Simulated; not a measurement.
# Interface layers in Ag/MgO/Ti, part 6 of 7

What does a monolayer at the interface do to tunnelling in Ag/MgO/Ti? The lower electrode is Ag fcc(111), the upper one Ti hcp(0001); the barrier is MgO rock salt(111) (O and Mg faces). In the first transport cell, after relaxation, the nearest pair of electrode and barrier is Ag–O at 2.09 Å, along the normal, at the lower face and Ti–Mg at 3.23 Å, at a slant, at the upper one. Added layers are forced onto the same net, whatever their own spacing. All share a net of side 2.97 Å, which strains the lower electrode by +1.2 %, the upper one by +1.4 % and the barrier by -1.2 %, against typed lattice constants near PBE's. The first steps treat the bulk electrodes alone.

PBE DFT, plane waves, PAW files (the session's first sound run).

So far, transmission at the Fermi level (a spin, zone mean): step 5 (the open system: T(E), inserted clean, atomic planes in the barrier 6) 1.9e-4; step 6 (conductance on a fine mesh, inserted clean, atomic planes in the barrier 6) 2.4e-4; step 8 (T(E) of the junction, inserted 2 monolayer of Ta at the left face, gap between …) 1.9e-5; step 9 (conductance on a fine mesh, inserted 2 monolayer of Ta at the left face, gap …) 1.5e-4.

## (10) Relaxation, 15 atoms, spin collinear, start atoms

This step: PBE DFT, plane waves, PAW files.

System of this step: Ag/1 monolayer of Co/MgO/Ti. The cell holds 15 atoms: 4 Ag, 1 Co, 3 O, 3 Mg and 4 Ti. Its edges and angles: a = 2.970 Å, b = 2.970 Å, c = 42.887 Å, α = 90.0°, β = 90.0°, γ = 120.0°. Vacuum lies along c.

The new interface needs a relaxation of its own, since bond lengths at the faces set the dipole and the overlap. A short slab in vacuum serves: only the barrier and the layers next to it are taken over, and later cells can add or drop layers in the barrier's middle. The dipole correction removes the field that unlike faces would set up across the vacuum.

File input.yaml:

```yaml
crystal:
  lattice:
    - [2.97, 0.0, 0.0]
    - [-1.485, 2.5720954492, 0.0]
    - [0.0, 0.0, 42.8872518887]
  atoms:
    - { symbol: Ag, position: [0.0, 0.0, 0.1865356172] }
    - { symbol: Ag, position: [0.33333333, 0.66666667, 0.2419299279] }
    - { symbol: Ag, position: [0.66666667, 0.33333333, 0.2973242386] }
    - { symbol: Ag, position: [0.0, 0.0, 0.3527185494] }
    - { symbol: Co, position: [0.33333333, 0.66666667, 0.4031462765], spin: 1.7 }
    - { symbol: O, position: [0.33333333, 0.66666667, 0.4490806723] }
    - { symbol: Mg, position: [0.66666667, 0.33333333, 0.4779221018] }
    - { symbol: O, position: [0.0, 0.0, 0.5067635313] }
    - { symbol: Mg, position: [0.33333333, 0.66666667, 0.5356049607] }
    - { symbol: O, position: [0.66666667, 0.33333333, 0.5644463902] }
    - { symbol: Mg, position: [0.0, 0.0, 0.5932878197] }
    - { symbol: Ti, position: [0.33333333, 0.66666667, 0.6523828398] }
    - { symbol: Ti, position: [0.66666667, 0.33333333, 0.7060766875] }
    - { symbol: Ti, position: [0.33333333, 0.66666667, 0.7597705352] }
    - { symbol: Ti, position: [0.66666667, 0.33333333, 0.8134643828] }
magnetization:
  spin_polarized: true
kpoints:
  mp_grid: { grid: [12, 12, 1] }
scf:
  occupations: { method: fermi_dirac, width: 0.1 }
  max_iter: 150
hamiltonian:
  xc: pbe
efield:
  axis: 3
  dipole_correction: true
relax:
  f_tol: 0.04
  max_steps: 60
output:
  forces: true
```

On the command line:

```console
dft run input.yaml --threads 4 --pin off --max-ram 12288MiB --backend cpu --events-out ev --progress --plain --runs-dir out
```

Numbers of over 12 decimals in the logs are rounded to 6 here.

The program printed:

```text
[...]
Crystal: 15 atoms, lattice volume = 327.621 Å³
Basis set: ecut = 420 eV, 6275 PW (Γ), exchange–correlation on 40×40×576 points (8 copies of the dense FFT grid, shifted against one another)
Bands: 115, of which v1, the nominal top of the filled ones, is band 95 counted from 1 (94 counted from 0)
[...]
- { symbol: Mg, position: [0.333333, 0.666667, 0.530785] }
    - { symbol: O, position: [0.666667, 0.333333, 0.562393] }
[...]
- { symbol: Ti, position: [0.333333, 0.666667, 0.651491] }
    - { symbol: Ti, position: [0.666667, 0.333333, 0.703197] }
    - { symbol: Ti, position: [0.333333, 0.666667, 0.759144] }
    - { symbol: Ti, position: [0.666667, 0.333333, 0.809246] }
[key lines of the parts left out:]
SCF converged after 11 iterations
Magnetization: 2.3742 μB (95.6871 up, 93.3129 down)
Free energy (F): -52964.987847 eV
Fermi energy:    7.344637 eV
Dipole field:    D = 0.000892 V/Å  (p = 0.001616 e·Å, saw-weighted, corrected)
Work function:   Φ+ = 4.3383 eV   Φ− = 4.3768 eV
```

The job ended after 6.6 min (4 threads of Arm Neoverse V1, shared host; peak memory 1.7 GiB; 26 min of CPU time).

The steps of the relaxation:

```
step  energy less that of the first step (eV)  largest force component (eV/Å)
   1                                   0.0000                          2.6063
   2                                  -0.3964                          1.4624
   3                                  -0.5740                          0.5592
   4                                  -0.6349                          0.1958
   5                                  -0.6375                          0.0750
   6                                  -0.6379                          0.0503
   7                                  -0.6380                          0.0019
```

The run keeps the 6 symmetry operations that it works with, so distortions that break them were not tested.

The atoms that moved most (Å):

```
atom     dx     dy      dz  length
 Ag1  0.000  0.000   0.266   0.266
 Ag2  0.000  0.000   0.245   0.245
 Ag4  0.000  0.000   0.219   0.219
 Ag3  0.000  0.000   0.218   0.218
 Mg7  0.000  0.000  -0.215   0.215
 Mg9  0.000  0.000  -0.207   0.207
 Co5  0.000  0.000   0.186   0.186
Ti15  0.000  0.000  -0.181   0.181
```

The largest force component on a free atom ends at 0.0019 eV/Å. At one or more of this run's solves the program warned of density in the dipole ramp over its bound, where dipole, forces and levels can be off.

## (11) Transmission over a wide range of energy, inserted 1 monolayer of Co at the left face, gap between the electrodes 12.59 Å

This step: PBE DFT, plane waves, PAW files; ballistic transmission by layer matching between semi-infinite leads.

System of this step: Ag/1 monolayer of Co/MgO/Ti. The cell holds 26 atoms: 8 Ag, 1 Co, 3 O, 3 Mg and 11 Ti. Cell: a = 2.970 Å, b = 2.970 Å, c = 66.170 Å, α = 90.0°, β = 90.0°, γ = 120.0°. Regions: left electrode, 8 atoms (8 Ag); barrier, 7 atoms (1 Co, 3 O and 3 Mg); right electrode, 11 atoms (11 Ti). Vacuum lies along c.

A wide window again for the changed junction, to set beside the clean one.

File input.yaml:

```yaml
crystal:
  lattice:
    - [2.97, 0.0, 0.0]
    - [-1.485, 2.5720954492, 0.0]
    - [0.0, 0.0, 66.1701198663]
  atoms:
    - { symbol: Ag, position: [0.66666667, 0.33333333, 0.1057879299] }
    - { symbol: Ag, position: [0.0, 0.0, 0.1415792105] }
    - { symbol: Ag, position: [0.33333333, 0.66666667, 0.1773704911] }
    - { symbol: Ag, position: [0.66666667, 0.33333333, 0.2131617717] }
    - { symbol: Ag, position: [0.0, 0.0, 0.2489530523] }
    - { symbol: Ag, position: [0.33333333, 0.66666667, 0.284744333] }
    - { symbol: Ag, position: [0.66666667, 0.33333333, 0.3205356136] }
    - { symbol: Ag, position: [0.0, 0.0, 0.3564485044] }
    - { symbol: Co, position: [0.33333333, 0.66666667, 0.3886412315], spin: 1.7 }
    - { symbol: O, position: [0.33333333, 0.66666667, 0.4156794377] }
    - { symbol: Mg, position: [0.66666667, 0.33333333, 0.4310460466] }
    - { symbol: O, position: [0.0, 0.0, 0.4516813734] }
    - { symbol: Mg, position: [0.33333333, 0.66666667, 0.4685505121] }
    - { symbol: O, position: [0.66666667, 0.33333333, 0.4890369029] }
    - { symbol: Mg, position: [0.0, 0.0, 0.5064098718] }
    - { symbol: Ti, position: [0.33333333, 0.66666667, 0.5467844202] }
    - { symbol: Ti, position: [0.66666667, 0.33333333, 0.5802970278] }
    - { symbol: Ti, position: [0.33333333, 0.66666667, 0.6151764769] }
    - { symbol: Ti, position: [0.66666667, 0.33333333, 0.6500559261] }
    - { symbol: Ti, position: [0.33333333, 0.66666667, 0.6849353752] }
    - { symbol: Ti, position: [0.66666667, 0.33333333, 0.7198148244] }
    - { symbol: Ti, position: [0.33333333, 0.66666667, 0.7546942735] }
    - { symbol: Ti, position: [0.66666667, 0.33333333, 0.7895737227] }
    - { symbol: Ti, position: [0.33333333, 0.66666667, 0.8244531718] }
    - { symbol: Ti, position: [0.66666667, 0.33333333, 0.859332621] }
    - { symbol: Ti, position: [0.33333333, 0.66666667, 0.8942120701] }
magnetization:
  spin_polarized: true
kpoints:
  mp_grid: { grid: [12, 12, 1] }
scf:
  occupations: { method: fermi_dirac, width: 0.1 }
  max_iter: 150
hamiltonian:
  xc: pbe
output:
  transmission:
    kmesh: [18, 18]
    e_range: [-2, 3]
    de: 0.1
    leads: [[3, 4], [20, 22]]
  dos: { projected: true, e_range: [-6, 5], de: 0.05 }
  write_potential: true
  write_density: true
  volumetric_format: npy
```

The program printed:

```text
[...]
Crystal: 26 atoms, lattice volume = 505.482 Å³
Basis set: ecut = 420 eV, 9677 PW (Γ)
Bands: 211, of which v1, the nominal top of the filled ones, is band 175 counted from 1 (174 counted from 0)
Symmetry: 6 space group operations
[...]
k-points: 19 of 144 (time reversal used)
[...]
Starting moments: Σ|m| = 1.7 μB on 1 of 26 sites
[...]
points     : 37, standing for a mesh of 18 x 18
[...]
channels       : 8.240741e-1 up, 8.240741e-1 down
[...]
slowest decay  : 0.0382 /Å at (0.0000, 0.0000)
[...]
channels       : 5.679012e-1 up, 5.679012e-1 down
[...]
slowest decay  : 0.0287 /Å at (0.3333, 0.1667)
  junction   : crystal 0 to crystal 1, 15.99 to 45.78 Å
    transmission   : 8.758289e-5 up, 2.549268e-4 down
[...]
[key lines of the parts left out:]
SCF converged after 22 iterations
Magnetization: 2.4431 μB (175.7216 up, 173.2784 down)
Free energy (F): -100824.943130 eV
Fermi energy:    10.406859 eV
```

Wall time 12 min (4 threads); peak memory 5.3 GiB; 47 min of CPU time.

Each spin. Table of transmission, zone mean by energy, zero at the Fermi level:

```
energy (eV)  transmission, up  transmission, down
      -2.00            0.0201              3.9e-4
      -1.80           0.00731              1.6e-4
      -1.70            0.0158              1.5e-4
      -1.50            3.1e-4              3.0e-5
      -1.30           0.00939              3.9e-4
      -1.00            2.1e-4              1.3e-4
      -0.80            7.0e-5              7.4e-5
      -0.60            1.3e-4              2.2e-4
      -0.30            5.8e-5              3.4e-4
      -0.10            1.0e-4              3.7e-4
       0.00            8.8e-5              2.5e-4
       0.10            9.0e-5              5.0e-4
       0.40            1.7e-4             0.00243
       0.60            3.3e-4             0.00227
       0.90            2.3e-4              4.4e-4
       1.10            1.9e-4              5.0e-4
       1.30            3.4e-4              7.0e-4
       1.60            1.0e-4              1.4e-4
       1.80            1.2e-4              9.7e-5
       2.00            2.0e-4              7.3e-5
       2.30            3.5e-5              3.5e-5
       2.50            4.3e-5              5.0e-5
       2.80            9.1e-5              1.2e-4
       3.00            1.5e-4              2.0e-4
```

At the Fermi level the transmission is 8.8e-5 (up) and 2.5e-4 (down), as a zone mean for one spin on this coarse mesh. In the worse lead the potential repeats within 22 meV, which the program lets pass.

## (12) Conductance, inserted 1 monolayer of Co at the left face, gap between the electrodes 12.59 Å

The conductance of the changed junction, on the mesh and energies of the first conductance run.

Changes to input.yaml since step 11:

```diff
@@ -43,9 +43,5 @@
   transmission:
-    kmesh: [18, 18]
-    e_range: [-2, 3]
-    de: 0.1
+    kmesh: [36, 36]
+    e_range: [-0.26, 0.27]
+    de: 0.0375
     leads: [[3, 4], [20, 22]]
-  dos: { projected: true, e_range: [-6, 5], de: 0.05 }
-  write_potential: true
-  write_density: true
-  volumetric_format: npy
```

The program printed:

```text
[...]
Crystal: 26 atoms, lattice volume = 505.482 Å³
Basis set: ecut = 420 eV, 9677 PW (Γ)
Bands: 211, of which v1, the nominal top of the filled ones, is band 175 counted from 1 (174 counted from 0)
Symmetry: 6 space group operations
[...]
k-points: 19 of 144 (time reversal used)
[...]
Starting moments: Σ|m| = 1.7 μB on 1 of 26 sites
[...]
slowest decay  : 0.0135 /Å at (0.0278, 0.0000)
[...]
filled         : 37.9 meV under the level at which it is neutral
    channels       : 6.327160e-1 up, 6.327160e-1 down
[...]
slowest decay  : 0.0225 /Å at (0.2222, 0.2222)
  junction   : crystal 0 to crystal 1, 15.99 to 45.78 Å
    transmission   : 1.060080e-4 up, 4.880838e-4 down
[...]
resistance     : 3.2653e0 Ω µm² beyond half of each lead's own
[key lines of the parts left out:]
SCF converged after 22 iterations
Magnetization: 2.4431 μB (175.7216 up, 173.2784 down)
Free energy (F): -100824.943130 eV
Fermi energy:    10.406859 eV
```

It took 15 min on 4 threads; peak memory 4.2 GiB.

G = 3.1e11 S/m² (1/G = 3.27 Ω µm²), 1.3 times the clean junction, a change inside the error estimates. The largest error estimate is 48 %, from the leads' potential steps. In the worse lead the potential repeats within 22 meV, which the program lets pass, though it still puts 48 % of error on the junction's conductance through them.

## (13) The runs side by side

This step: Conductance with and without an inserted layer.

No new run: the results side by side.

Ladder, by row:

```
                             level        run  G (S/m²)  resistance beyond half of each lead's own (Ω µm²)  core seconds
                             clean  converged   2.42e11                                              4.134         928.1
2 monolayer of Ta at the left face  converged   9.06e10                                              11.04          1023
1 monolayer of Co at the left face  converged   3.06e11                                              3.265          3300
```

[end of part 6 of 7]

[Logs are printed without paths, hosts, clocks, repeated set-up lines and the standing remarks that a program may print on its own settings, such as how far it seeks lower states.]

[Hosts, paths, dates, database ids (printed as entryN), source tags and the programs' standing remarks are cut or masked in the printed files.]
